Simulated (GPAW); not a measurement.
## A Fe chain with one Au atom in line: converging a transmission

How do the numerical settings move the conductance of a Fe chain with one Au atom in line?

Calculated with GPAW 26.7.0; GPAW LCAO, PAW setups; Landauer transmission from Green's functions with principal layers (ASE), zero bias.

**1. The starting structure**

The cell holds 11 atoms: 10 Fe and 1 Au. Its edges and angles: a = 9.000 Å, b = 9.000 Å, c = 25.072 Å, α = 90.0°, β = 90.0°, γ = 90.0°. Regions: left lead, 5 atoms (5 Fe); channel, 1 atom (1 Au); right lead, 5 atoms (5 Fe). Vacuum lies along a and b. The structure is stacked along c, and the current runs across the ab planes.

**2. The reference run**

All settings start at ordinary values; they are then varied in turn, with meshes following the cell where its length changes.

Input file run.py:

```python
import json
import numpy as np
from ase import Atoms
from ase.transport.calculators import TransportCalculator
from gpaw import GPAW, FermiDirac
from gpaw.lcao.tools import get_lcao_hamiltonian
from scipy.linalg import eigh

# The junction with lead layers at both ends, along the third cell vector
device = Atoms(
    ['Fe', 'Fe', 'Fe', 'Fe', 'Fe', 'Au', 'Fe', 'Fe', 'Fe', 'Fe', 'Fe'],
    positions=[
        [4.50000, 4.50000, 1.13000],
        [4.50000, 4.50000, 3.39000],
        [4.50000, 4.50000, 5.65000],
        [4.50000, 4.50000, 7.91000],
        [4.50000, 4.50000, 10.17000],
        [4.50000, 4.50000, 12.53610],
        [4.50000, 4.50000, 14.90220],
        [4.50000, 4.50000, 17.16220],
        [4.50000, 4.50000, 19.42220],
        [4.50000, 4.50000, 21.68220],
        [4.50000, 4.50000, 23.94220]],
    cell=[[9.0, 0.0, 0.0], [0.0, 9.0, 0.0], [0.0, 0.0, 25.0722]],
    pbc=True,
    magmoms=[3.0, 3.0, 3.0, 3.0, 3.0, 0.0, 3.0, 3.0, 3.0, 3.0, 3.0])

# One principal layer of the lead: the first 3 atoms of the device
lead = Atoms(
    ['Fe', 'Fe', 'Fe'],
    positions=[
        [4.50000, 4.50000, 1.13000],
        [4.50000, 4.50000, 3.39000],
        [4.50000, 4.50000, 5.65000]],
    cell=[[9.0, 0.0, 0.0], [0.0, 9.0, 0.0], [0.0, 0.0, 6.78]],
    pbc=True,
    magmoms=[3.0, 3.0, 3.0])

settings = dict(mode='lcao', basis='szp(dzp)', xc='LDA', h=0.18,
                occupations=FermiDirac(0.1), maxiter=250,
                mixer=dict(beta=0.05, nmaxold=8, weight=100.0),
                convergence=dict(density=0.0001))
energies = np.arange(-2, 2 + 1e-9, 0.05)
eta = 0.0001
n1, n2 = 1, 1
# k and -k transmit alike, so half of the mesh across the current serves
mesh = [(i, j) for i in range(n1) for j in range(n2) if (i, j) <= (-i % n1, -j % n2)]
weights = np.array([1 if (i, j) == (-i % n1, -j % n2) else 2 for i, j in mesh]) / (n1 * n2)

# [... helper functions left out ...]
fermi_lead = ground_state(lead, (1, 1, 17), 'lead.txt')
fermi_device = ground_state(device, (1, 1, 3), 'device.txt')
# [... loop over the mesh left out, but for ...]
        # Shift the lead onto the potential of the device's first layer
        shift = ((H[:, 0, 0] - H0[:, 0, 0]) / S0[0, 0]).real.mean()
# [...]
kT = 8.617333e-5 * 200
bias = [0.1, 0.2, 0.5, 1.0, 1.5, 2.0]
# [... integrals and printing left out ...]
```

Command:

```
OMP_NUM_THREADS=1 OPENBLAS_NUM_THREADS=2 python run.py
```

The program printed:

```text
basis functions: device 99, principal layer 27
Fermi level: lead -0.5379 eV, device -0.8697 eV; lead shifted by 0.0288 eV
largest coupling past the next layer 3.94e-05 eV, largest misfit of the first layer 0.096 eV
  E-E_F (eV)   T up        T down      [channel counts left out]
    -2.000    2.6144e+00  8.6953e-01
    -1.950    2.5669e+00  8.7068e-01
    -1.900    2.5254e+00  8.7189e-01
    -1.850    2.4857e+00  8.7315e-01
    -1.800    2.4414e+00  8.7443e-01
    -1.750    2.3931e+00  8.7572e-01
    -1.700    2.3445e+00  8.7702e-01
    -1.650    2.2917e+00  8.7831e-01
    -1.600    2.2383e+00  8.7959e-01
    -1.550    2.1865e+00  8.8084e-01
    -1.500    2.1368e+00  8.8206e-01
    -1.450    2.0848e+00  8.8325e-01
    -1.400    2.0200e+00  8.8439e-01
    -1.350    1.9311e+00  8.8548e-01
    -1.300    1.8279e+00  8.8652e-01
    -1.250    1.7461e+00  8.8749e-01
[...]
1.650    9.7755e-01  1.1822e+00
     1.700    9.7774e-01  1.1773e+00
     1.750    9.7792e-01  1.1678e+00
     1.800    9.7809e-01  1.1502e+00
     1.850    9.7826e-01  1.1210e+00
     1.900    9.7842e-01  1.0786e+00
     1.950    9.7858e-01  1.0262e+00
     2.000    9.7874e-01  9.7257e-01
conductance at 200 K: 1.4303 G0 a cell; thermopower -0.01461 uV/K
current from the zero-bias T(E) at 0.1 V: 11.073 uA
current from the zero-bias T(E) at 0.2 V: 22.098 uA
current from the zero-bias T(E) at 0.5 V: 54.846 uA
current from the zero-bias T(E) at 1.0 V: 105.28 uA
current from the zero-bias T(E) at 1.5 V: 151.68 uA
current from the zero-bias T(E) at 2.0 V: 195.13 uA
```

The job ended after 54 s (2 threads of Arm Neoverse V2, shared host; peak memory 1.5 GiB).

Numbers from this step:

```yaml
conductance: 1.430 G₀
largest_coupling_past_the_next_principal_layer: 3.94e-5 eV
largest_misfit_of_the_first_principal_layer: 0.09641 eV
shift_that_aligns_the_lead: 0.02883 eV
basis_functions_of_the_junction: 99
basis_functions_of_a_principal_layer: 27
transmission_at_the_fermi_level_spin_up: 0.9692
transmission_at_the_fermi_level_spin_down: 1.895
```

Each spin. Transmission, zone mean against energy, zero at the Fermi level:

```csv
energy (eV),"T, spin up","T, spin down"
-2.00,2.61,0.870
-1.85,2.49,0.873
-1.70,2.34,0.877
-1.60,2.24,0.880
-1.45,2.08,0.883
-1.30,1.83,0.887
-1.15,1.60,0.889
-1.05,1.30,0.911
-0.90,0.972,1.01
-0.75,0.967,1.15
-0.60,0.967,1.36
-0.50,0.967,1.48
-0.35,0.968,1.63
-0.20,0.968,1.79
-0.05,0.969,1.89
0.00,0.969,1.90
0.05,0.969,1.89
0.20,0.970,1.98
0.35,0.971,1.67
0.50,0.972,1.57
0.60,0.973,1.53
0.75,0.973,1.50
0.90,0.974,1.48
1.05,0.975,1.34
1.15,0.975,1.27
1.30,0.976,1.22
1.45,0.977,1.20
1.60,0.977,1.19
1.70,0.978,1.18
1.85,0.978,1.12
2.00,0.979,0.973
```

Not self-consistent under bias; the bias window is split evenly. The current through one cell, from the zero-bias transmission by bias:

```csv
bias (V),"current through one cell, from the zero-bias transmission (μA)"
0.100,11.1
0.200,22.1
0.500,54.8
1.000,105
1.500,152
2.000,195
```

Site moment by atom:

```
atom  site moment (μB)
 Fe1              3.19
 Fe2              3.19
 Fe3              3.20
 Fe4              3.19
 Fe5              3.29
 Au6              0.14
 Fe7              3.29
 Fe8              3.19
 Fe9              3.20
Fe10              3.19
Fe11              3.19
```

Couplings past the next layer reach 3.9e-5 eV, small enough to drop; the matrix elements of the cell's first layer differ from the bulk lead's by up to 0.096 eV. That layer keeps its own values in the calculation, and only beyond it is the lead taken as perfect. The Fermi levels of lead and junction count from different zeros of potential, one for each periodic cell; with both set to zero, the small remaining shift is what aligns them. Without spin-orbit coupling, which is large for these atoms, channel counts and T are those of the scalar-relativistic bands. By hand: G = 1.430 × 77.48 μS = 111 μS, a resistance of 9.02 kΩ; at 0.1 V a linear junction would pass 11.1 μA, and the integral over the bias window gives 11.1 μA.

**3. Varying the broadening: eta = 1e-06**

The broadening keeps the Green's functions finite; too large a value absorbs electrons where channels are open and leaks them where none are.

Edit run.py of step 2 so:

```diff
@@ -43,3 +43,3 @@
 energies = np.arange(-2, 2 + 1e-9, 0.05)
-eta = 0.0001
+eta = 1e-06
 n1, n2 = 1, 1
```

The program printed:

```text
basis functions: device 99, principal layer 27
Fermi level: lead -0.5379 eV, device -0.8697 eV; lead shifted by 0.0288 eV
largest coupling past the next layer 3.94e-05 eV, largest misfit of the first layer 0.096 eV
  E-E_F (eV)   T up        T down      [channel counts left out]
    -2.000    2.6178e+00  8.7015e-01
    -1.950    2.5703e+00  8.7130e-01
    -1.900    2.5288e+00  8.7251e-01
    -1.850    2.4890e+00  8.7376e-01
    -1.800    2.4450e+00  8.7504e-01
    -1.750    2.3964e+00  8.7633e-01
    -1.700    2.3477e+00  8.7763e-01
    -1.650    2.2949e+00  8.7892e-01
    -1.600    2.2414e+00  8.8019e-01
    -1.550    2.1897e+00  8.8145e-01
    -1.500    2.1400e+00  8.8267e-01
    -1.450    2.0881e+00  8.8386e-01
    -1.400    2.0234e+00  8.8500e-01
    -1.350    1.9344e+00  8.8609e-01
    -1.300    1.8309e+00  8.8713e-01
    -1.250    1.7488e+00  8.8810e-01
[...]
1.650    9.7791e-01  1.1834e+00
     1.700    9.7809e-01  1.1785e+00
     1.750    9.7826e-01  1.1690e+00
     1.800    9.7844e-01  1.1514e+00
     1.850    9.7860e-01  1.1221e+00
     1.900    9.7877e-01  1.0796e+00
     1.950    9.7893e-01  1.0271e+00
     2.000    9.7908e-01  9.7334e-01
conductance at 200 K: 1.4318 G0 a cell; thermopower -0.01419 uV/K
current from the zero-bias T(E) at 0.1 V: 11.084 uA
current from the zero-bias T(E) at 0.2 V: 22.122 uA
current from the zero-bias T(E) at 0.5 V: 54.909 uA
current from the zero-bias T(E) at 1.0 V: 105.4 uA
current from the zero-bias T(E) at 1.5 V: 151.84 uA
current from the zero-bias T(E) at 2.0 V: 195.34 uA
```

Elapsed: 55 s, on 2 threads; peak memory 1.5 GiB.

This step gave:

| Item | Value |
| --- | --- |
| conductance | 1.432 G₀ |
| transmission at the Fermi level, spin up | 0.9696 |
| transmission at the Fermi level, spin down | 1.898 |

Each spin. Transmission, zone mean against energy, zero at the Fermi level:

```
energy (eV)  T, spin up  T, spin down
      -2.00        2.62         0.870
      -1.90        2.53         0.873
      -1.80        2.45         0.875
      -1.70        2.35         0.878
      -1.55        2.19         0.881
      -1.45        2.09         0.884
      -1.35        1.93         0.886
      -1.25        1.75         0.888
      -1.15        1.60         0.890
      -1.05        1.30         0.912
      -0.90       0.972          1.02
      -0.80       0.968          1.09
      -0.70       0.968          1.23
      -0.60       0.967          1.37
      -0.50       0.968          1.48
      -0.40       0.968          1.58
      -0.25       0.968          1.74
      -0.15       0.969          1.83
      -0.05       0.969          1.89
       0.00       0.970          1.90
       0.05       0.970          1.89
       0.15       0.970          1.88
       0.25       0.971          1.82
       0.40       0.972          1.63
       0.50       0.972          1.57
       0.60       0.973          1.53
       0.70       0.974          1.51
       0.80       0.974          1.50
       0.90       0.975          1.48
       1.05       0.975          1.34
       1.15       0.976          1.27
       1.25       0.976          1.24
       1.35       0.977          1.21
       1.45       0.977          1.20
       1.55       0.978          1.19
       1.70       0.978          1.18
       1.80       0.978          1.15
       1.90       0.979          1.08
       2.00       0.979         0.973
```

Not self-consistent under bias; the bias window is split evenly. Table of current through one cell, from the zero-bias transmission by bias:

| bias (V) | current through one cell, from the zero-bias transmission (μA) |
| --- | --- |
| 0.100 | 11.1 |
| 0.200 | 22.1 |
| 0.500 | 54.9 |
| 1.000 | 105 |
| 1.500 | 152 |
| 2.000 | 195 |

The conductance equals that of the base run to 0.2 %.

**4. Broadening: eta = 0.001**

Edit run.py of step 3 so:

```diff
@@ -43,3 +43,3 @@
 energies = np.arange(-2, 2 + 1e-9, 0.05)
-eta = 1e-06
+eta = 0.001
 n1, n2 = 1, 1
```

The program printed:

```text
basis functions: device 99, principal layer 27
Fermi level: lead -0.5379 eV, device -0.8697 eV; lead shifted by 0.0288 eV
largest coupling past the next layer 3.94e-05 eV, largest misfit of the first layer 0.096 eV
  E-E_F (eV)   T up        T down      [channel counts left out]
    -2.000    2.5838e+00  8.6391e-01
    -1.950    2.5367e+00  8.6508e-01
    -1.900    2.4955e+00  8.6632e-01
    -1.850    2.4559e+00  8.6759e-01
    -1.800    2.4093e+00  8.6888e-01
    -1.750    2.3638e+00  8.7019e-01
    -1.700    2.3155e+00  8.7149e-01
    -1.650    2.2630e+00  8.7279e-01
    -1.600    2.2098e+00  8.7407e-01
    -1.550    2.1580e+00  8.7533e-01
    -1.500    2.1078e+00  8.7655e-01
    -1.450    2.0551e+00  8.7774e-01
    -1.400    1.9897e+00  8.7888e-01
    -1.350    1.9015e+00  8.7996e-01
    -1.300    1.8008e+00  8.8099e-01
    -1.250    1.7217e+00  8.8195e-01
[...]
1.650    9.7436e-01  1.1719e+00
     1.700    9.7456e-01  1.1669e+00
     1.750    9.7475e-01  1.1574e+00
     1.800    9.7494e-01  1.1399e+00
     1.850    9.7512e-01  1.1110e+00
     1.900    9.7530e-01  1.0692e+00
     1.950    9.7547e-01  1.0179e+00
     2.000    9.7564e-01  9.6563e-01
conductance at 200 K: 1.4166 G0 a cell; thermopower -0.01849 uV/K
current from the zero-bias T(E) at 0.1 V: 10.967 uA
current from the zero-bias T(E) at 0.2 V: 21.887 uA
current from the zero-bias T(E) at 0.5 V: 54.286 uA
current from the zero-bias T(E) at 1.0 V: 104.26 uA
current from the zero-bias T(E) at 1.5 V: 150.24 uA
current from the zero-bias T(E) at 2.0 V: 193.25 uA
```

It took 55 s on 2 threads; peak memory 1.5 GiB.

Numbers from this step:

| Quantity | Value |
| --- | --- |
| conductance | 1.417 G₀ |
| transmission at the Fermi level, spin up | 0.9654 |
| transmission at the Fermi level, spin down | 1.872 |

Each spin. Table of transmission, zone mean by energy, zero at the Fermi level:

```csv
energy (eV),"T, spin up","T, spin down"
-2.00,2.58,0.864
-1.90,2.50,0.866
-1.80,2.41,0.869
-1.70,2.32,0.871
-1.55,2.16,0.875
-1.45,2.06,0.878
-1.35,1.90,0.880
-1.25,1.72,0.882
-1.15,1.58,0.884
-1.05,1.28,0.904
-0.90,0.967,1.00
-0.80,0.963,1.08
-0.70,0.963,1.21
-0.60,0.963,1.35
-0.50,0.963,1.46
-0.40,0.963,1.56
-0.25,0.964,1.71
-0.15,0.965,1.81
-0.05,0.965,1.86
0.00,0.965,1.87
0.05,0.966,1.86
0.15,0.966,1.85
0.25,0.967,1.79
0.40,0.968,1.61
0.50,0.968,1.55
0.60,0.969,1.51
0.70,0.970,1.49
0.80,0.970,1.47
0.90,0.971,1.45
1.05,0.972,1.32
1.15,0.972,1.26
1.25,0.973,1.22
1.35,0.973,1.20
1.45,0.974,1.19
1.55,0.974,1.18
1.70,0.975,1.17
1.80,0.975,1.14
1.90,0.975,1.07
2.00,0.976,0.966
```

Not self-consistent under bias; the bias window is split evenly. The current through one cell, from the zero-bias transmission by bias:

```csv
bias (V),"current through one cell, from the zero-bias transmission (μA)"
0.100,11.0
0.200,21.9
0.500,54.3
1.000,104
1.500,150
2.000,193
```

The conductance, 1.42 G₀, lies 1.0 % below that of the base run.

**5. Varying the broadening: eta = 0.01**

Edit run.py of step 4 so:

```diff
@@ -43,3 +43,3 @@
 energies = np.arange(-2, 2 + 1e-9, 0.05)
-eta = 0.001
+eta = 0.01
 n1, n2 = 1, 1
```

The program printed:

```text
basis functions: device 99, principal layer 27
Fermi level: lead -0.5379 eV, device -0.8697 eV; lead shifted by 0.0288 eV
largest coupling past the next layer 3.94e-05 eV, largest misfit of the first layer 0.096 eV
  E-E_F (eV)   T up        T down      [channel counts left out]
    -2.000    2.3002e+00  8.0968e-01
    -1.950    2.2569e+00  8.1106e-01
    -1.900    2.2181e+00  8.1246e-01
[...]
1.950    9.4487e-01  9.4189e-01
     2.000    9.4516e-01  9.0121e-01
conductance at 200 K: 1.2891 G0 a cell; thermopower -0.05372 uV/K
current from the zero-bias T(E) at 0.1 V: 9.9803 uA
current from the zero-bias T(E) at 0.2 V: 19.917 uA
current from the zero-bias T(E) at 0.5 V: 49.218 uA
current from the zero-bias T(E) at 1.0 V: 94.894 uA
current from the zero-bias T(E) at 1.5 V: 137.01 uA
current from the zero-bias T(E) at 2.0 V: 176.2 uA
```

Wall time 56 s (2 threads); peak memory 1.5 GiB.

Each spin. Transmission, zone mean against energy, zero at the Fermi level:

| energy (eV) | T, spin up | T, spin down |
| --- | --- | --- |
| -2.000 | 2.30 | 0.810 |
| -1.800 | 2.14 | 0.815 |
| -1.600 | 1.95 | 0.821 |
| -1.400 | 1.72 | 0.826 |
| -1.200 | 1.47 | 0.829 |
| -1.000 | 1.03 | 0.849 |
| -0.800 | 0.921 | 0.981 |
| -0.600 | 0.923 | 1.20 |
| -0.400 | 0.924 | 1.38 |
| -0.200 | 0.926 | 1.56 |
| 0.000 | 0.928 | 1.65 |
| 0.200 | 0.930 | 1.62 |
| 0.400 | 0.932 | 1.43 |
| 0.600 | 0.934 | 1.33 |
| 0.800 | 0.936 | 1.27 |
| 1.000 | 0.938 | 1.18 |
| 1.200 | 0.940 | 1.12 |
| 1.400 | 0.941 | 1.09 |
| 1.600 | 0.943 | 1.08 |
| 1.800 | 0.944 | 1.04 |
| 2.000 | 0.945 | 0.901 |

The conductance, 1.29 G₀, lies 10 % below that of the base run.

**6. Varying the broadening: eta = 0.05**

Edit run.py of step 5 so:

```diff
@@ -43,3 +43,3 @@
 energies = np.arange(-2, 2 + 1e-9, 0.05)
-eta = 0.01
+eta = 0.05
 n1, n2 = 1, 1
```

The program printed:

```text
basis functions: device 99, principal layer 27
Fermi level: lead -0.5379 eV, device -0.8697 eV; lead shifted by 0.0288 eV
largest coupling past the next layer 3.94e-05 eV, largest misfit of the first layer 0.096 eV
  E-E_F (eV)   T up        T down      [channel counts left out]
    -2.000    1.4129e+00  6.0685e-01
    -1.950    1.3854e+00  6.0879e-01
    -1.900    1.3591e+00  6.1068e-01
[...]
1.950    8.1995e-01  6.9984e-01
     2.000    8.2070e-01  6.8954e-01
conductance at 200 K: 0.87297 G0 a cell; thermopower -0.09471 uV/K
current from the zero-bias T(E) at 0.1 V: 6.7602 uA
current from the zero-bias T(E) at 0.2 V: 13.499 uA
current from the zero-bias T(E) at 0.5 V: 33.416 uA
current from the zero-bias T(E) at 1.0 V: 65.065 uA
current from the zero-bias T(E) at 1.5 V: 94.59 uA
current from the zero-bias T(E) at 2.0 V: 122.32 uA
```

It took 54 s on 2 threads; peak memory 1.5 GiB.

Each spin. Transmission, zone mean against energy, zero at the Fermi level:

```
energy (eV)  T, spin up  T, spin down
      -2.00        1.41         0.607
      -1.85        1.33         0.613
      -1.70        1.24         0.618
      -1.60        1.17         0.621
      -1.45        1.05         0.624
      -1.30       0.939         0.627
      -1.15       0.886         0.628
      -1.05       0.805         0.629
      -0.90       0.753         0.644
      -0.75       0.758         0.689
      -0.60       0.764         0.757
      -0.50       0.767         0.803
      -0.35       0.771         0.867
      -0.20       0.775         0.926
      -0.05       0.779         0.964
       0.00       0.781         0.967
       0.05       0.782         0.965
       0.20       0.786         0.927
       0.35       0.789         0.863
       0.50       0.793         0.796
       0.60       0.795         0.755
       0.75       0.798         0.694
       0.90       0.801         0.631
       1.05       0.804         0.679
       1.15       0.806         0.713
       1.30       0.809         0.730
       1.45       0.812         0.741
       1.60       0.814         0.747
       1.70       0.816         0.746
       1.85       0.818         0.725
       2.00       0.821         0.690
```

The conductance, 0.873 G₀, lies 39 % below that of the base run.

**7. Convergence in the broadening**

The runs and the base run on one axis.

This step: convergence of the conductance (GPAW 26.7.0).

Conductance against log10 of the broadening in eV:

```csv
log10 of the broadening in eV,conductance (G₀)
-6.00,1.43
-4.00,1.43
-3.00,1.42
-2.00,1.29
-1.30,0.873
```

[end of part 1 of 4]

[Logs are printed without paths, hosts, clocks, repeated set-up lines and the standing remarks that a program may print on its own settings, such as how far it seeks lower states.]

[Hosts, paths, dates, database ids (printed as entryN), source tags and the programs' standing remarks are cut or masked in the printed files.]
